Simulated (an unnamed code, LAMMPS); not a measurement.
# Aqueous Ca2+ and triflate, 1.2 mol of salt per kg of water at 300 K (152 atoms): cheaper and dearer calculations compared, part 3 of 3

Aim: see how far forces, energy, pressure and gap of aqueous Ca2+ and triflate, 1.2 mol of salt per kg of water at 300 K (152 atoms) move when the settings change, and what each change costs. A setting counts as converged where the r.m.s. difference of forces stays under 1 % of the r.m.s. force.

unnamed code; Kohn-Sham DFT, PBE+D4, PAW (set soft_2), plane waves.

The cell: 51 O, 2 S, 2 C, 6 F, 90 H and 1 Ca. The network of contacts between molecules at the start is that of the classical potential that made the cell. The density was typed from a rule of thumb and may lie off the real one at this temperature. Only the Γ point is sampled, in a cell whose shortest periodic width is 12 Å.

So far. Step 6 (Functional BLYP+D4): Forces differ from the reference by 59 meV/Å r.m.s., 9.0 % of their size; the pressure by +0.24 GPa and the gap by -0.034 eV. It took 54 s and 19 cycles; the reference's time can't be set against it, since the two runs asked for unlike analyses. Step 7 (Own harder PAW set (1050 eV)): Forces differ from the reference by 12 meV/Å r.m.s., 1.8 % of their size; the pressure by -0.052 GPa and the gap by +0.0099 eV.

### Step 10. What the reference run shows

The comparisons rest on this run, so its electronic structure is set out here.

Neighbours are counted within 1.21 Å (H-O), 1.93 Å (O-S), 3.18 Å (O-Ca), 1.62 Å (F-C), 2.21 Å (C-S).

Length of the force by element and coordination:

```
element  coordination  atoms  mean length of the force (eV/Å)  spread  least   most
      C           all      2                             2.89   0.142   2.75   3.03
     Ca           all      1                            0.968       0  0.968  0.968
      F           all      6                             1.78   0.303   1.31   2.16
      H           all     90                             1.04   0.304  0.453   1.87
      O           all     51                            0.837   0.413  0.328   2.21
      O             1      6                             1.52   0.634  0.403   2.21
      O             2     37                            0.738   0.268  0.328   1.38
      O             3      8                            0.779   0.230  0.435   1.06
      S           all      2                             2.42   0.592   1.83   3.01
```

Löwdin charges by element and coordination (they lack the spilled electrons, 0.036 e an atom on average):

```
element  coordination  atoms  mean charge (e)  spread   least    most
      C           all      2            0.671  0.0087   0.662   0.680
     Ca           all      1             1.73       0    1.73    1.73
      F           all      6           -0.189  0.0174  -0.223  -0.174
      H           all     90            0.387  0.0099   0.364   0.410
      O           all     51           -0.701  0.0304  -0.778  -0.640
      O             1      6           -0.702  0.0139  -0.717  -0.677
      O             2     37           -0.691  0.0235  -0.726  -0.640
      O             3      8           -0.748  0.0228  -0.778  -0.699
      S           all      2             2.28  0.0032    2.27    2.28
```

Density of states as counts of states in windows of 1 eV (from the Fermi level), total and the larger projections:

```
from (eV)  to (eV)  total   O p   H s  F p
      -14      -13    1.7   0.1   0.0  0.5
      -13      -12    2.0   0.3   0.1  0.7
      -12      -11    2.3   0.3   0.1  0.9
      -11      -10    9.4   1.1   0.3  5.0
      -10       -9    7.5   3.7   1.1  1.0
       -9       -8   30.5  20.1   8.0  1.0
       -8       -7   46.5  29.7  11.5  3.3
       -7       -6   29.4  15.1   5.3  7.6
       -6       -5   27.2  14.4   1.6  9.4
       -5       -4   38.2  30.1   2.6  1.3
       -4       -3   40.5  34.8   1.6  0.4
       -3       -2   51.4  49.0   0.6  0.0
       -2       -1   44.9  44.1   0.2  0.0
       -1        0   10.7  10.5   0.0  0.0
        0        1    1.3   1.3   0.0  0.0
        1        3    0.0   0.0   0.0  0.0
        3        4    9.9   1.3   1.7  0.8
        4        5   10.5   1.2   3.8  0.4
```

With fixed occupations the program's Fermi level is the highest filled level; weight inside the gap is the broadening of levels at its edges.

Between -26 and -14 eV lie 112 more states.

Not all projections were asked for or kept, so they needn't add up to the total.

The levels nearest the highest filled one (over half full), pooled over k-points and spins:

```
level less the highest filled one (eV)  occupation
                                -0.916           2
                                -0.882           2
                                -0.746           2
                                -0.686           2
                                -0.491           2
                                     0           2
                                  3.21           0
                                  3.31           0
                                  3.49           0
                                  3.76           0
                                  3.90           0
                                  4.06           0
```

Valence density in the bc plane at fractional x = 0.056, with atoms of O and C and H and Ca within 0.2 Å of it. It is the smooth field of the valence electrons, not physical close to the nuclei.

Ten steps, logarithmic in the rise over the least value, from '0' (0.0 e/Å³) to '9' (6.5 e/Å³), each cell a mean:
```
421000000000000013688742134556665
321000000000000002354321246766765
310000011221100000121100135655665
332100123454210000010000012323454
565321245676310000110000000112345
798632345554200000011000000112345
899732233321100000011233221122235
576421011100000000012577653211113
333200000000000000013799864200011
443100000000000000013689753100012
664210000000000000001355421000024
776310000000000000002332110000135
675311000000000000013553100000124
333211110000000000124553100000012
111001110000000000124543100000000
000001111000000001123332100000000
000123443100000013332111100000000
000246886310000257874211110000000
001257997410001379996322210000000
000136886311001368985211110000000
000012333222222235543100000000000
000000111123443212333310000011210
100000000123443213578641000124432
310000000011222114799852111235543
```
Columns run along b (11.6 Å), rows up along c (11.6 Å). Atoms in or near the plane, at fractional coordinates: O at (0.05, 0.73), C at (0.92, 0.93), O at (0.60, 0.01), H at (0.33, 0.82), O at (0.20, 0.22), O at (0.70, 0.63), Ca at (0.55, 0.21).

Electrostatic potential energy in the bc plane at fractional x = 0.056, with atoms of O and C and H and Ca within 0.2 Å of it. With pseudopotentials it is smooth inside the atoms' cores, unlike the true potential.

Ten even steps from '0' (-39 eV) to '9' (6 eV), each cell a mean:
```
889999999999999999721489998762026
789999999999999999878899985330004
889999999998999999999999997663236
788999999854799999999999999887766
567899887522789999999999999988754
201598757778899999999999999998765
100488778999999999999999999999887
755899999999999999999854678899998
888999999999999999999500157899998
647899999999999999999721388999998
657899999999999999999988999999998
326999999999999999999778999999998
657999999999999999998548999999998
999998999999999999999889999999999
999999999999999999999899999999999
999999999999999999999999999999999
999999889999999987778999999999999
999986226999999752126899999999999
999982003999998620003799999999999
999997447999998730004799999999999
999999999999999875567899999999999
999999999999999998889999999999999
999999999999999999843699999998889
899999999999999999500189999987678
```
Columns run along b (11.6 Å; values clipped at the 3rd and 97th percentile), rows up along c (11.6 Å). Atoms in or near the plane, at fractional coordinates: O at (0.05, 0.73), C at (0.92, 0.93), O at (0.60, 0.01), H at (0.33, 0.82), O at (0.20, 0.22), O at (0.70, 0.63), Ca at (0.55, 0.21).

Mean Löwdin charges: C +0.67, Ca +1.73, F -0.19, H +0.39, O -0.70, S +2.28 e (they miss 1.2 % of the electrons, so they add up to more than the cell's charge).

### Step 11. Local order

Bonds and neighbours are counted at the geometry of the runs.

Density 1.21 g/cm³, 10.35 Å³ an atom.

g(r), total and by pair (bins of 0.2 Å):

```
r (Å)  total   H-H   H-O   H-F   H-C   H-S  H-Ca
 0.90   2.73  0.00  6.90  0.00  0.00  0.00  0.00
 1.10   2.17  0.00  5.45  0.00  0.00  0.00  0.00
 1.30   0.15  0.00  0.00  0.00  0.00  0.00  0.00
 1.50   0.30  0.00  0.24  0.50  0.00  0.00  0.00
 1.70   1.44  2.63  1.31  0.00  0.00  0.00  0.00
 1.90   0.70  0.29  1.42  0.00  0.00  0.00  0.00
 2.10   0.54  1.03  0.29  0.28  0.00  0.00  0.00
 2.30   0.62  1.35  0.18  0.42  0.00  0.00  0.00
 2.50   0.65  1.38  0.06  0.00  0.53  0.53  0.00
 2.70   0.91  0.81  0.41  0.79  0.00  1.86  0.00
 2.90   0.91  0.64  0.79  0.83  0.00  3.35  2.35
 3.10   1.06  0.78  1.43  1.33  0.37  0.73  2.92
 3.30   1.22  0.83  1.77  0.94  1.62  0.00  5.07
 3.50   1.15  1.13  1.27  0.66  1.13  0.28  0.57
 3.70   1.10  1.21  1.17  1.18  0.77  0.25  0.00
 3.90   1.06  1.14  0.96  1.06  1.14  0.70  0.00
 4.10   1.04  1.11  0.99  0.62  2.08  1.45  0.42
 4.30   1.00  1.09  0.91  0.88  0.75  1.14  0.75
 4.50   0.93  0.89  0.94  1.38  1.54  1.04  0.00
 4.70   1.02  1.04  0.94  1.26  1.11  1.27  1.57
 4.90   1.00  1.07  0.94  1.33  1.44  0.87  1.44
 5.10   1.00  0.90  1.08  0.81  0.67  1.35  1.08
 5.30   0.87  0.83  0.83  1.16  1.48  1.25  1.25
 5.50   1.06  1.02  1.13  1.07  1.59  0.94  1.14
 5.70   1.01  0.95  1.08  1.10  0.43  0.86  0.86
```

Bonds by pair of elements; cutoffs follow the first minimum of g(r), held within bounds set by covalent radii, and pairs that aren't listed don't count as bonded:

```
pair A-B  cutoff (Å)  bonds  mean length (Å)  spread (Å)  shortest (Å)  B about A  A about B
     H-O        1.21     90                1           0             1          1       1.76
     O-S        1.93      6             1.46       0.028          1.43      0.118          3
    O-Ca        3.18      8             2.55       0.119          2.36      0.157          8
     F-C        1.62      6             1.36       0.027          1.33          1          3
     C-S        2.21      2             1.93       0.018          1.91          1          1
```

How many atoms have how many bonded neighbours:

```
element  mean   1   2  3  4  8
      C     4   0   0  0  2  0
     Ca     8   0   0  0  0  1
      F     1   6   0  0  0  0
      H     1  90   0  0  0  0
      O  2.04   6  37  8  0  0
      S     4   0   0  0  2  0
```

Hydrogen bonds between water molecules (O–O under 3.5 Å, H–O···O angle under 30°):

```
hydrogen bonds to other water  molecules
                            0          0
                            1          4
                            2         10
                            3         11
                            4         17
                            5          3
```

First shells of the ions:

```
ion  count                 shell  mean number
 Ca      1  water O within 3.2 A            8
```

Counting bonds as in the table, all C atoms have 4, all Ca atoms have 8, all F atoms have 1 and all H atoms have 1 bonded neighbour. The 45 water molecules hold 3.11 hydrogen bonds each to other water on average, with a mean O–O distance of 2.85 Å. Ion shells in this frame: Ca 8.0 (water O within 3.2 Å).

The surroundings of C5, which bears the longest force, nearest first, numbered as they follow in the input and with coordinates relative to it.

```
atom      x      y      z  distance (Å)  bonds  Löwdin charge (e)     Fx     Fy  Fz (eV/Å)
  C5   0.00   0.00   0.00          0.00      4               0.68  -0.16  -0.96       2.87
  F7  -0.61  -1.18  -0.13          1.34      1              -0.18   0.26   0.50      -1.43
  F8  -0.93   0.85   0.47          1.34      1              -0.18   0.09   1.63      -1.20
  F6   0.80  -0.13   1.08          1.35      1              -0.18   1.12   0.06      -1.20
  S2   0.83   0.67  -1.59          1.91      4               2.28  -0.75   0.88      -1.42
 H97  -2.33   0.52   0.96          2.57      1               0.39  -1.68  -0.49       0.65
  O1   1.20  -0.48  -2.37          2.70      1              -0.70   0.24  -1.32      -0.11
  O3   2.01   1.45  -1.23          2.77      1              -0.68  -0.25  -0.32      -0.04
  O4  -0.15   1.52  -2.32          2.78      1              -0.72   0.18  -0.25       1.10
 H19  -0.77  -3.09   0.59          3.24      1               0.38   1.05  -0.94       0.24
H142   2.33   2.32  -0.12          3.29      1               0.37   0.12   0.97       1.37
H148  -1.90   1.52  -2.34          3.37      1               0.38  -1.17  -0.55      -0.37
 O95  -3.21   0.09   1.18          3.42      2              -0.70  -0.04   0.79       0.36
```

The column of bonds counts only the pairs H-O within 1.21 Å, O-S within 1.93 Å, O-Ca within 3.18 Å, F-C within 1.62 Å, C-S within 2.21 Å; other neighbours, such as metal atoms beside each other in a compound, aren't counted, and periodic images can show an atom twice.

### Step 12. What came out

| Property | Result |
| --- | --- |
| free energy per atom | -258.9424 eV/atom |
| pressure | -1.558 GPa |
| r.m.s. force component | 0.6615 eV/Å |
| gap (highest filled to lowest empty level) | 3.213 eV |
| wall time of the 5 DFT runs | 4.1 min |

**Reading.** Tightening the reference moves its forces by 0.0031 % with the preset high at the same cutoff, within the tolerance. No finished run tests a higher cutoff or a denser k-mesh on its own, so convergence there is open. Of the other numerical variants, cutoff 250 eV (28 %) lies over 1 %. Among the changes of functional, dispersion, potentials or spin set against this reference, functional BLYP+D4 moves the forces most, by 59 meV/Å r.m.s. (9.0 %).

The highest filled and lowest empty levels differ by 3.21 eV (at Γ alone); a semilocal functional tends to put such gaps too low. In a disordered cell it changes from sample to sample and from frame to frame. Counting bonds as in the table, all C atoms have 4, all Ca atoms have 8, all F atoms have 1 and all H atoms have 1 bonded neighbour. The 45 water molecules hold 3.11 hydrogen bonds each to other water on average, with a mean O–O distance of 2.85 Å.

**Limits.** The force components of 0.66 eV/Å r.m.s. hold both thermal displacement and the mismatch between the potential that made the cell and DFT, above all in bond lengths inside molecules. The pressure of -1.6 GPa is that of one thermal frame, in which the classical model's bond lengths enter as well as the volume, without the kinetic term and with the strain of bonds inside molecules.

Measured cost of this study's runs, whether or not they are used above (CaH90C2S2O51F6, 152 atoms), on shared hosts:

| program | run | level | k-mesh | cutoff | hardware | runs | wall time |
| --- | --- | --- | --- | --- | --- | --- | --- |
| unnamed code | SCF and DOS | PBE+D4 | 1×1×1 | 420 eV | 4 threads of Arm Neoverse V1 | 2 | 30 to 31 s each |
| unnamed code | SCF and DOS (altered settings) | PBE+D4 | 1×1×1 | 250 eV | 4 threads of Arm Neoverse V1 | 1 | 18 s |
| unnamed code | SCF and DOS | BLYP+D4 | 1×1×1 | 420 eV | 4 threads of Arm Neoverse V1 | 1 | 54 s |
| unnamed code | SCF and DOS | PBE+D4 | 1×1×1 | 1050 eV | 4 threads of Arm Neoverse V1 | 1 | 1.9 min |

[Logs are printed without paths, hosts, clocks, repeated set-up lines and the standing remarks that a program may print on its own settings, such as how far it seeks lower states.]

[Hosts, paths, dates, database ids (printed as entryN), source tags and the programs' standing remarks are cut or masked in the printed files.]
